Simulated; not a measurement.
## CaSe (001) on V(100): work function and capacitance

Wanted: Δφ, ε and EOT of CaSe (001) on V(100).

Method: plane-wave DFT, PBE-D3(BJ), built-in PAW.

**1. The structure**

The cell holds 10 atoms: 10 V. Its edges and angles: a = 4.186 Å, b = 4.186 Å, c = 24.138 Å, α = 90.0°, β = 90.0°, γ = 90.0°. Vacuum lies along c.

Coordinates:

```cif
data_structure
_symmetry_space_group_name_H-M 'P 1'
_symmetry_Int_Tables_number 1
_cell_length_a 4.1861
_cell_length_b 4.1861
_cell_length_c 24.1377
_cell_angle_alpha 90.000
_cell_angle_beta 90.000
_cell_angle_gamma 90.000
_cell_volume 422.97
loop_
_atom_site_label
_atom_site_type_symbol
_atom_site_fract_x
_atom_site_fract_y
_atom_site_fract_z
_atom_site_occupancy
V1 V 0.00000 0.00000 0.37286 1
V2 V 0.50000 0.50000 0.37286 1
V3 V 0.00000 0.50000 0.43643 1
V4 V 0.50000 0.00000 0.43643 1
V5 V 0.00000 0.00000 0.50000 1
V6 V 0.50000 0.50000 0.50000 1
V7 V 0.00000 0.50000 0.56357 1
V8 V 0.50000 0.00000 0.56357 1
V9 V 0.00000 0.00000 0.62714 1
V10 V 0.50000 0.50000 0.62714 1
```

**2. The bare metal**

The metal alone, strained to the film's lattice, gives the work function from which the change is counted. The dipole correction removes the false field that a one-sided slab makes across the periodic vacuum, so each face gets a flat vacuum level of its own.

Contents of input.yaml:

```yaml
crystal:
  lattice:
    - [4.18607214, 0.0, 0.0]
    - [0.0, 4.18607214, 0.0]
    - [0.0, 0.0, 24.1377490043]
  atoms:
    - { symbol: V, position: [0.0, 0.0, 0.3728599547] }
    - { symbol: V, position: [0.5, 0.5, 0.3728599547] }
    - { symbol: V, position: [0.0, 0.5, 0.4364299773] }
    - { symbol: V, position: [0.5, 0.0, 0.4364299773] }
    - { symbol: V, position: [0.0, 0.0, 0.5] }
    - { symbol: V, position: [0.5, 0.5, 0.5] }
    - { symbol: V, position: [0.0, 0.5, 0.5635700227] }
    - { symbol: V, position: [0.5, 0.0, 0.5635700227] }
    - { symbol: V, position: [0.0, 0.0, 0.6271400453] }
    - { symbol: V, position: [0.5, 0.5, 0.6271400453] }
kpoints:
  mp_grid: { grid: [8, 8, 1] }
hamiltonian:
  xc: pbe
  dispersion: d3bj
scf:
  occupations: { method: fermi_dirac, width: 0.1 }
  convergence: { dr2_threshold: 1.0e-09 }
efield:
  axis: 3
  dipole_correction: true
  ramp_position: 0.97
  ramp_width: 0.06
relax:
  f_tol: 0.01
  max_steps: 90
  constraints: [{ sites: [0, 1, 2, 3] }]
output:
  write_potential: true
  write_density: true
  volumetric_format: npy
```

Started as:

```console
$ dft run input.yaml --threads 4 --pin off --max-ram 12288MiB --backend cpu --events-out ev --progress --plain --runs-dir out
```

Numbers of over 12 decimals in the logs are rounded to 6 here.

Log:

```text
Engine: dft, aarch64-unknown-linux-gnu
Pseudopotentials: kind: paw
Pseudopotential: V, paw, valence charge 13, recommended cutoff 420 eV (normal), V.paw
Functional definition: PBE
  parameter kappa = 0.804
  parameter beta = 0.066725
  exchange = pbe_x(kappa = kappa, mu = beta*pi^2/3)
  correlation = pbe_c(beta = beta)
Crystal: 10 atoms, lattice volume = 422.971 Å³
Basis set: ecut = 420 eV, 8177 PW (Γ), exchange–correlation on 60×60×324 points (8 copies of the dense FFT grid, shifted against one another)
Bands: 78, of which v1, the nominal top of the filled ones, is band 65 counted from 1 (64 counted from 0)
Symmetry: 16 space group operations
k-points: 15 of 64
Non-local potential: V, projectors of the file, l = 0: 3, l = 1: 2, l = 2: 3, l = 3: 1
PAW form: soft (Blöchl's): semilocal exchange-correlation on the pseudo side does not see the compensation charge
PAW one-centre angular grid: V, 590 points (default); XC on 64 Gauss nodes
Initial density: superposition of atomic densities (neutral atoms: chi_scale 0, normalization atom), corrected by the library's trained network
Initial wavefunctions: pseudopotential atomic-orbital guess
Functional: x = pbe(κ = 0.804, μ = 0.219515), c = pbe(β = 0.066725)
SCF iter   1: F=—  HF=-29123.225638 eV  |F-HF|=—  |Δ(HF+E_count)|=         —  Δρ=7.64e-3  dr2=2.41e-1  ethr=1.77e-3  p=0.000 e·Å  D=3.31e-13 V/Å  ΔV_dip=-0.00 eV  dr2_dipole=9.73e-9  V_vac-E_F(+/−)=3.92/3.92 eV  ⟨swp⟩=9.2  Hψ=4887  notcnv=0
efield: sawtooth ramp at fractional position 0.9700 (set: `efield.ramp_position`, or a place that a band, a saddle search or an elastic batch's reference lends), width 0.0600; the density the first Hamiltonian is built on has a dipole p = 0.000 e·Å; the dipole correction subtracts the counter field D = 3.31e-13 V/Å, which shifts the + side's vacuum level by -0.00 eV against the − side's; the planar-averaged density in the ramp window peaks in size at 2.9e-5 e/Å³
preconditioner: auto → LDOS  [metal: Δε(μ)=0.027 eV  Ē_g=2.447 eV  σ=0.100 eV  W_gap=0.07  n_scr=88 (ndim 8)  ℏωp=12.8 eV  f_vac=0.596  D(μ)=16.49/eV (n_scr^D=140)  β→1.0]
SCF iter   2: F=—  HF=-29123.218176 eV  |F-HF|=—  |Δ(HF+E_count)|=   7.46e-3  Δρ=5.14e-3  dr2=8.04e-2  ethr=1.85e-4  p=-0.000 e·Å  D=-1.60e-6 V/Å  ΔV_dip=0.00 eV  dr2_dipole=5.17e-8  V_vac-E_F(+/−)=3.88/3.88 eV  ⟨swp⟩=3.4  Hψ=2822  notcnv=0
SCF iter   3: F=—  HF=-29123.203769 eV  |F-HF|=—  |Δ(HF+E_count)|=   1.44e-2  Δρ=1.37e-3  dr2=1.63e-2  ethr=6.18e-5  p=0.000 e·Å  D=2.99e-6 V/Å  ΔV_dip=-0.00 eV  dr2_dipole=1.57e-13  V_vac-E_F(+/−)=3.89/3.89 eV  ⟨swp⟩=2.2  Hψ=1875  notcnv=0
SCF iter   4: F=—  HF=-29123.203684 eV  |F-HF|=—  |Δ(HF+E_count)|=   8.48e-5  Δρ=4.46e-4  dr2=1.09e-3  ethr=1.26e-5  p=0.000 e·Å  D=3.61e-6 V/Å  ΔV_dip=-0.00 eV  dr2_dipole=1.03e-9  V_vac-E_F(+/−)=3.91/3.91 eV  ⟨swp⟩=2.1  Hψ=1370  notcnv=0
SCF iter   5: F=—  HF=-29123.203601 eV  |F-HF|=—  |Δ(HF+E_count)|=   8.30e-5  Δρ=1.43e-4  dr2=2.06e-4  ethr=8.42e-7  p=0.000 e·Å  D=2.50e-6 V/Å  ΔV_dip=-0.00 eV  dr2_dipole=5.28e-10  V_vac-E_F(+/−)=3.92/3.92 eV  ⟨swp⟩=2.7  Hψ=1958  notcnv=0
SCF iter   6: F=—  HF=-29123.203633 eV  |F-HF|=—  |Δ(HF+E_count)|=   3.16e-5  Δρ=1.70e-4  dr2=1.58e-4  ethr=1.58e-7  p=0.000 e·Å  D=8.63e-7 V/Å  ΔV_dip=-0.00 eV  dr2_dipole=3.27e-11  V_vac-E_F(+/−)=3.93/3.93 eV  ⟨swp⟩=2.7  Hψ=1738  notcnv=0
SCF iter   7: F=—  HF=-29123.203588 eV  |F-HF|=—  |Δ(HF+E_count)|=   4.54e-5  Δρ=3.33e-5  dr2=6.28e-6  ethr=1.22e-7  p=0.000 e·Å  D=2.93e-7 V/Å  ΔV_dip=-0.00 eV  dr2_dipole=1.65e-11  V_vac-E_F(+/−)=3.94/3.94 eV  ⟨swp⟩=2.0  Hψ=1476  notcnv=0
SCF iter   8: F=—  HF=-29123.203960 eV  |F-HF|=—  |Δ(HF+E_count)|=   3.72e-4  Δρ=1.32e-5  dr2=1.01e-6  ethr=4.83e-9  p=0.000 e·Å  D=6.21e-8 V/Å  ΔV_dip=-0.00 eV  dr2_dipole=2.79e-14  V_vac-E_F(+/−)=3.94/3.94 eV  ⟨swp⟩=2.9  Hψ=2270  notcnv=0
SCF iter   9: F=—  HF=-29123.203961 eV  |F-HF|=—  |Δ(HF+E_count)|=   1.03e-6  Δρ=3.43e-6  dr2=4.45e-8  ethr=7.74e-10  p=0.000 e·Å  D=2.02e-8 V/Å  ΔV_dip=-0.00 eV  dr2_dipole=5.21e-13  V_vac-E_F(+/−)=3.95/3.95 eV  ⟨swp⟩=2.2  Hψ=1643  notcnv=0
SCF iter  10: F=—  HF=-29123.203961 eV  |F-HF|=—  |Δ(HF+E_count)|=   8.63e-8  Δρ=9.78e-7  dr2=9.02e-9  ethr=3.42e-11  p=0.000 e·Å  D=9.53e-10 V/Å  ΔV_dip=-0.00 eV  dr2_dipole=5.97e-12  V_vac-E_F(+/−)=3.95/3.95 eV  ⟨swp⟩=3.1  Hψ=2377  notcnv=0
SCF iter  11: F=—  HF=-29123.203961 eV  |F-HF|=—  |Δ(HF+E_count)|=   9.09e-9  Δρ=3.73e-7  dr2=1.63e-9  ethr=6.94e-12  p=0.000 e·Å  D=2.55e-9 V/Å  ΔV_dip=-0.00 eV  dr2_dipole=2.35e-13  V_vac-E_F(+/−)=3.95/3.95 eV  ⟨swp⟩=2.8  Hψ=1935  notcnv=0
SCF iter  12: F=-29123.203961 eV  HF=-29123.203961 eV  |F-HF|=4.22e-10  |Δ(HF+E_count)|=   1.08e-8  Δρ=2.58e-7  dr2=4.63e-10  ethr=1.00e-12  p=0.000 e·Å  D=9.75e-11 V/Å  ΔV_dip=-0.00 eV  dr2_dipole=1.17e-12  V_vac-E_F(+/−)=3.95/3.95 eV  ⟨swp⟩=8.8  Hψ=6616  notcnv=0
SCF 1 converged in 12 iterations: F = -29123.203961 eV  dr2 = 4.63e-10
  greatest PAW one-centre occupation: 1.000 electrons in one spin orbital (limit 2), on the V atom at site 7 (counted from 0), in its partial waves of l = 0
relax step   1: F+E_penalty+E_count = -29123.20396064 eV  Δ(F+E_penalty+E_count) = +0.000e0 eV  max|allowed force component| = 1.121e0 eV/Å  Δτ_max = 0.0000 Å  (12 SCF iters, accepted)
Initial density: handed on by an earlier stage of this run
Initial wavefunctions: those handed on with the density
SCF iter   1: F=—  HF=-29123.895152 eV  |F-HF|=—  |Δ(HF+E_count)|=         —  Δρ=2.70e-2  dr2=1.15e1  ethr=3.10e-3  p=-0.000 e·Å  D=-4.36e-7 V/Å  ΔV_dip=0.00 eV  dr2_dipole=5.48e-1  V_vac-E_F(+/−)=4.00/4.00 eV  ⟨swp⟩=4.4  Hψ=2654  notcnv=0
efield: sawtooth ramp at fractional position 0.9700 (set: `efield.ramp_position`, or a place that a band, a saddle search or an elastic batch's reference lends), width 0.0600; the density the first Hamiltonian is built on has a dipole p = -0.000 e·Å; the dipole correction subtracts the counter field D = -4.36e-7 V/Å, which shifts the + side's vacuum level by +0.00 eV against the − side's; the planar-averaged density in the ramp window peaks in size at 3.6e-6 e/Å³
preconditioner: auto → LDOS  [metal: Δε(μ)=0.015 eV  Ē_g=2.617 eV  σ=0.100 eV  W_gap=0.04  n_scr=88 (ndim 8)  ℏωp=12.8 eV  f_vac=0.600  D(μ)=13.47/eV (n_scr^D=114)  β→1.0]
SCF iter   2: F=—  HF=-29123.757621 eV  |F-HF|=—  |Δ(HF+E_count)|=   1.38e-1  Δρ=2.40e-2  dr2=9.45e0  ethr=3.10e-3  p=0.068 e·Å  D=2.90e-2 V/Å  ΔV_dip=-0.70 eV  dr2_dipole=1.54e0  V_vac-E_F(+/−)=3.27/3.97 eV  ⟨swp⟩=3.8  Hψ=1956  notcnv=0
[...]
SCF iter  11: F=—  HF=-29123.531497 eV  |F-HF|=—  |Δ(HF+E_count)|=   2.01e-8  Δρ=6.05e-7  dr2=3.02e-9  ethr=3.33e-11  p=0.016 e·Å  D=6.76e-3 V/Å  ΔV_dip=-0.16 eV  dr2_dipole=2.45e-10  V_vac-E_F(+/−)=3.77/3.94 eV  ⟨swp⟩=2.3  Hψ=1647  notcnv=0
SCF iter  12: F=-29123.531497 eV  HF=-29123.531497 eV  |F-HF|=8.73e-10  |Δ(HF+E_count)|=   4.61e-9  Δρ=2.34e-7  dr2=4.88e-10  ethr=1.00e-12  p=0.016 e·Å  D=6.76e-3 V/Å  ΔV_dip=-0.16 eV  dr2_dipole=1.90e-11  V_vac-E_F(+/−)=3.77/3.94 eV  ⟨swp⟩=9.2  Hψ=6958  notcnv=0
SCF 3 converged in 12 iterations: F = -29123.531497 eV  dr2 = 4.88e-10
relax step   3: F+E_penalty+E_count = -29123.53149721 eV  Δ(F+E_penalty+E_count) = -5.173e-2 eV  max|allowed force component| = 1.030e-1 eV/Å  Δτ_max = 0.1294 Å  (12 SCF iters, accepted)
[...]
relax step   4: F+E_penalty+E_count = -29123.53311925 eV  Δ(F+E_penalty+E_count) = -1.622e-3 eV  max|allowed force component| = 1.101e-2 eV/Å  Δτ_max = 0.0149 Å  (11 SCF iters, accepted)
SCF iter   1: F=—  HF=-29123.533039 eV  |F-HF|=—  |Δ(HF+E_count)|=         —  Δρ=4.40e-4  dr2=6.37e-3  ethr=1.61e-5  p=0.015 e·Å  D=6.35e-3 V/Å  ΔV_dip=-0.15 eV  dr2_dipole=1.22e-3  V_vac-E_F(+/−)=3.78/3.93 eV  ⟨swp⟩=1.8  Hψ=1504  notcnv=0
efield: sawtooth ramp at fractional position 0.9700 (set: `efield.ramp_position`, or a place that a band, a saddle search or an elastic batch's reference lends), width 0.0600; the density the first Hamiltonian is built on has a dipole p = 0.015 e·Å; the dipole correction subtracts the counter field D = 6.35e-3 V/Å, which shifts the + side's vacuum level by -0.15 eV against the − side's; the planar-averaged density in the ramp window peaks in size at 3.3e-6 e/Å³
preconditioner: auto → LDOS  [metal: Δε(μ)=0.025 eV  Ē_g=2.567 eV  σ=0.100 eV  W_gap=0.06  n_scr=88 (ndim 8)  ℏωp=12.8 eV  f_vac=0.605  D(μ)=13.83/eV (n_scr^D=114)  β→1.0]
SCF iter   2: F=—  HF=-29123.532916 eV  |F-HF|=—  |Δ(HF+E_count)|=   1.23e-4  Δρ=2.32e-4  dr2=9.04e-4  ethr=4.90e-6  p=0.015 e·Å  D=6.27e-3 V/Å  ΔV_dip=-0.15 eV  dr2_dipole=4.20e-8  V_vac-E_F(+/−)=3.78/3.94 eV  ⟨swp⟩=1.0  Hψ=1350  notcnv=0
SCF iter   3: F=—  HF=-29123.532918 eV  |F-HF|=—  |Δ(HF+E_count)|=   1.93e-6  Δρ=9.66e-5  dr2=1.01e-4  ethr=6.95e-7  p=0.015 e·Å  D=6.32e-3 V/Å  ΔV_dip=-0.15 eV  dr2_dipole=4.76e-6  V_vac-E_F(+/−)=3.78/3.93 eV  ⟨swp⟩=1.9  Hψ=1347  notcnv=0
SCF iter   4: F=—  HF=-29123.532905 eV  |F-HF|=—  |Δ(HF+E_count)|=   1.32e-5  Δρ=2.76e-5  dr2=4.72e-6  ethr=7.78e-8  p=0.015 e·Å  D=6.34e-3 V/Å  ΔV_dip=-0.15 eV  dr2_dipole=2.07e-8  V_vac-E_F(+/−)=3.78/3.93 eV  ⟨swp⟩=2.1  Hψ=1484  notcnv=0
SCF iter   5: F=—  HF=-29123.533138 eV  |F-HF|=—  |Δ(HF+E_count)|=   2.33e-4  Δρ=3.47e-6  dr2=1.43e-7  ethr=3.63e-9  p=0.015 e·Å  D=6.35e-3 V/Å  ΔV_dip=-0.15 eV  dr2_dipole=7.30e-12  V_vac-E_F(+/−)=3.78/3.94 eV  ⟨swp⟩=2.8  Hψ=1770  notcnv=0
SCF iter   6: F=—  HF=-29123.533138 eV  |F-HF|=—  |Δ(HF+E_count)|=   2.89e-7  Δρ=1.96e-6  dr2=4.07e-8  ethr=1.10e-10  p=0.015 e·Å  D=6.36e-3 V/Å  ΔV_dip=-0.15 eV  dr2_dipole=8.60e-11  V_vac-E_F(+/−)=3.78/3.94 eV  ⟨swp⟩=2.9  Hψ=1692  notcnv=0
SCF iter   7: F=—  HF=-29123.533139 eV  |F-HF|=—  |Δ(HF+E_count)|=   6.35e-8  Δρ=8.68e-7  dr2=9.00e-9  ethr=3.13e-11  p=0.015 e·Å  D=6.38e-3 V/Å  ΔV_dip=-0.15 eV  dr2_dipole=3.91e-9  V_vac-E_F(+/−)=3.78/3.94 eV  ⟨swp⟩=2.3  Hψ=1580  notcnv=0
SCF iter   8: F=-29123.533139 eV  HF=-29123.533139 eV  |F-HF|=1.01e-8  |Δ(HF+E_count)|=  1.49e-10  Δρ=3.27e-7  dr2=9.83e-10  ethr=1.00e-12  p=0.015 e·Å  D=6.38e-3 V/Å  ΔV_dip=-0.15 eV  dr2_dipole=1.54e-10  V_vac-E_F(+/−)=3.78/3.94 eV  ⟨swp⟩=7.2  Hψ=7717  notcnv=0
SCF 5 converged in 8 iterations: F = -29123.533139 eV  dr2 = 9.83e-10
relax step   5: F+E_penalty+E_count = -29123.53313856 eV  Δ(F+E_penalty+E_count) = -1.930e-5 eV  max|allowed force component| = 2.122e-3 eV/Å  Δτ_max = 0.0017 Å  (8 SCF iters, accepted)
NSCF: frozen V_eff on 15 k-points
the band table was solved once a step of the walk had ended and its energy, with any forces and stress, was formed, with the checks that follow a solve (5224 applications of the Hamiltonian). They found nothing against the state; the energy, forces and stress were not computed again (output.eigenvalues in the input reference)
WARN: The output density's exchange-correlation potential varies sharply where the density is thin. Do not read a vacuum level from v_tot or v_xc, or from such a field of the output density. On a cell that repeats whose density bears no net charge and no dipole along the vacuum's axis use v_es (v_loc + v_h of the components); under efield.dipole_correction with no amplitude use v_es + v_field, which holds any externa [...]
SCF converged after 8 iterations
Free energy (F): -29123.533139 eV
Harris-Foulkes:  -29123.533139 eV  (|F-HF|=1.01e-8)
Internal energy: -29123.066225 eV  (E = F + TS)
E sigma→0 (E₀):  -29123.299682 eV
Entropy (-TS):   -0.466913 eV (-46.691 meV/atom)
Fermi energy:    2.843130 eV
Dipole field:    D = 0.006394 V/Å  (p = 0.014945 e·Å, saw-weighted, corrected)
Work function:   Φ+ = 3.7810 eV   Φ− = 3.9353 eV
Levels:          The Fermi level and band energies are counted from a zero that moves with the ramp; work functions are not
--- Per-component energies (eV) ---
  E_band       = -3250.285663
  E_kinetic    = 3355.782434
  E_local      = -180478.124156  (includes V_loc(G=0)·N_el)
  E_nonlocal   = -446.954136
  E_hartree    = 88973.398353
  E_xc         = -1297.775366
  E_vxc        = -1644.604309  (∫ρ·V_xc dr)
  E_paw        = -11130.926470  (= ΣΔE_a)
  E_vpaw       = -1983.254200  (= ΣTr[D̂ρ^β])
  E_aug_tail   = 0.002690  (compensation charges beyond the density's cutoff)
  E_efield     = 0.000048  (sawtooth field / dipole correction)
  E_vefield    = 0.077613  (∫n·V_field dr)
  E_ewald      = 71906.342511
  E_disp       = -4.812133  (pairwise vdW)
  E_smearing   = -0.466913  (= −TS)
  E_closure    = -0.000000  (closes the sum)
  Σ components = -29123.533139   (vs F -29123.533139, Δ=0.00e0)
--- Forces (eV/Å), atoms counted from 1 ---
  atom   1  V      0.00000000     0.00000000     1.16873382
  atom   2  V      0.00000000     0.00000000     1.16873382
  atom   3  V      0.00000000     0.00000000    -1.16649147
  atom   4  V      0.00000000     0.00000000    -1.16649147
  atom   5  V     -0.00000000     0.00000000    -0.00005668
  atom   6  V     -0.00000000     0.00000000    -0.00005668
  atom   7  V      0.00000000    -0.00000000    -0.00212173
  atom   8  V      0.00000000    -0.00000000    -0.00212173
  atom   9  V     -0.00000000     0.00000000    -0.00006572
  atom  10  V      0.00000000     0.00000000    -0.00006572
  max |Σ_I F_I| component: 3.58e-6 eV/Å
--- Band table (eV; the first three rows and the last of 15) ---
  k-point 0: bands = [... 61 lower, 2.8087, 2.8868, 3.0667, 3.0667, 3.1516, 3.2090, 3.2090, 3.5692, ... 9 higher]
  k-point 1: bands = [... 61 lower, 2.6905, 2.7971, 2.9348, 2.9958, 3.0819, 3.1514, 3.2768, 3.3610, ... 9 higher]
  k-point 2: bands = [... 61 lower, 2.2846, 2.5781, 2.6063, 2.8394, 3.0556, 3.1020, 3.2726, 3.2747, ... 9 higher]
  k-point 14: bands = [... 61 lower, 2.4933, 2.5886, 2.5886, 2.5890, 2.5890, 3.2444, 3.2444, 3.5192, ... 9 higher]
--- Relaxed structure (5 steps of the walk, 5 accepted, 0 SCFs on fresh bases) ---
  F+E_penalty+E_count = -29123.53313856 eV   max|allowed force component| = 2.122e-3 eV/Å
  atoms:
    - { symbol: V, position: [0.0, 0.0, 0.372860] }
    - { symbol: V, position: [0.5, 0.5, 0.372860] }
    - { symbol: V, position: [0.0, 0.5, 0.436430] }
    - { symbol: V, position: [0.5, 0.0, 0.436430] }
    - { symbol: V, position: [0, 0, 0.497270] }
    - { symbol: V, position: [0.5, 0.5, 0.497270] }
    - { symbol: V, position: [0, 0.5, 0.559904] }
    - { symbol: V, position: [0.5, 0, 0.559904] }
    - { symbol: V, position: [0, 0, 0.614217] }
    - { symbol: V, position: [0.5, 0.5, 0.614217] }
```

It took 94 s on 4 threads of Arm Neoverse V1, shared host; peak memory 1 GiB.

This run has no spin polarisation, although V can carry a moment.

The steps of the relaxation:

```csv
step,energy less that of the first step (eV),largest force component (eV/Å)
1,0.0000,1.1205
2,-0.2758,0.5062
3,-0.3275,0.1030
4,-0.3292,0.0110
5,-0.3292,0.0021
```

The run keeps the 16 symmetry operations that it works with, so distortions that break them were not tested.

The atoms that moved most (Å):

```csv
atom,dx,dy,dz,length
V10,0.000,0.000,-0.312,0.312
V9,0.000,0.000,-0.312,0.312
V7,0.000,0.000,-0.088,0.088
V8,0.000,0.000,-0.088,0.088
V5,0.000,0.000,-0.066,0.066
V6,0.000,0.000,-0.066,0.066
```

The relaxed structure:

```cif
data_structure
_symmetry_space_group_name_H-M 'P 1'
_symmetry_Int_Tables_number 1
_cell_length_a 4.1861
_cell_length_b 4.1861
_cell_length_c 24.1377
_cell_angle_alpha 90.000
_cell_angle_beta 90.000
_cell_angle_gamma 90.000
_cell_volume 422.97
loop_
_atom_site_label
_atom_site_type_symbol
_atom_site_fract_x
_atom_site_fract_y
_atom_site_fract_z
_atom_site_occupancy
V1 V 0.00000 0.00000 0.37286 1
V2 V 0.50000 0.50000 0.37286 1
V3 V 0.00000 0.50000 0.43643 1
V4 V 0.50000 0.00000 0.43643 1
V5 V 0.00000 0.00000 0.49727 1
V6 V 0.50000 0.50000 0.49727 1
V7 V 0.00000 0.50000 0.55990 1
V8 V 0.50000 0.00000 0.55990 1
V9 V 0.00000 0.00000 0.61422 1
V10 V 0.50000 0.50000 0.61422 1
```

Numbers from this step:

| Item | Value |
| --- | --- |
| energy at zero smearing | -29123.2997 eV |
| work function, upper face | 3.781 eV |
| work function, lower face | 3.935 eV |
| dipole along the normal | 0.01495 e·Å |
| step between the vacuum levels | -0.1543 eV |

Running mean over 1.534 and then 2.96 Å of the planar mean; the ramp of the sawtooth is left out. The electron's electrostatic potential energy less the Fermi level by z:

```csv
z (Å),electron's electrostatic potential energy less the Fermi level (eV)
3.0,3.93
3.5,3.93
4.0,3.93
4.5,3.92
5.0,3.89
5.5,3.82
6.0,3.61
6.5,3.02
7.0,1.82
7.5,0.0597
8.0,-1.93
8.5,-3.89
9.0,-5.69
9.5,-7.14
10.0,-7.99
10.5,-8.29
11.0,-8.33
11.5,-8.36
12.0,-8.43
12.5,-8.59
13.0,-8.78
13.5,-8.85
14.0,-8.45
14.5,-7.42
15.0,-5.76
15.5,-3.68
16.0,-1.45
16.5,0.638
17.0,2.23
17.5,3.18
18.0,3.57
18.5,3.71
19.0,3.76
19.5,3.77
20.0,3.78
20.5,3.78
21.0,3.78
```

The relaxation took 5 steps and lowered the energy by 0.33 eV; the largest force on the free atoms ends at 0.0021 eV/Å.

The work function of the upper face is 3.78 eV.

[end of part 1 of 5]

[Logs are printed without paths, hosts, clocks, repeated set-up lines and the standing remarks that a program may print on its own settings, such as how far it seeks lower states.]

[Hosts, paths, dates, database ids (printed as entryN), source tags and the programs' standing remarks are cut or masked in the printed files.]

[Maps of the electrostatic potential energy from the program leave out the sawtooth potential of an applied field or a dipole correction, so their vacuum need not be flat; planar profiles and work functions include it.]
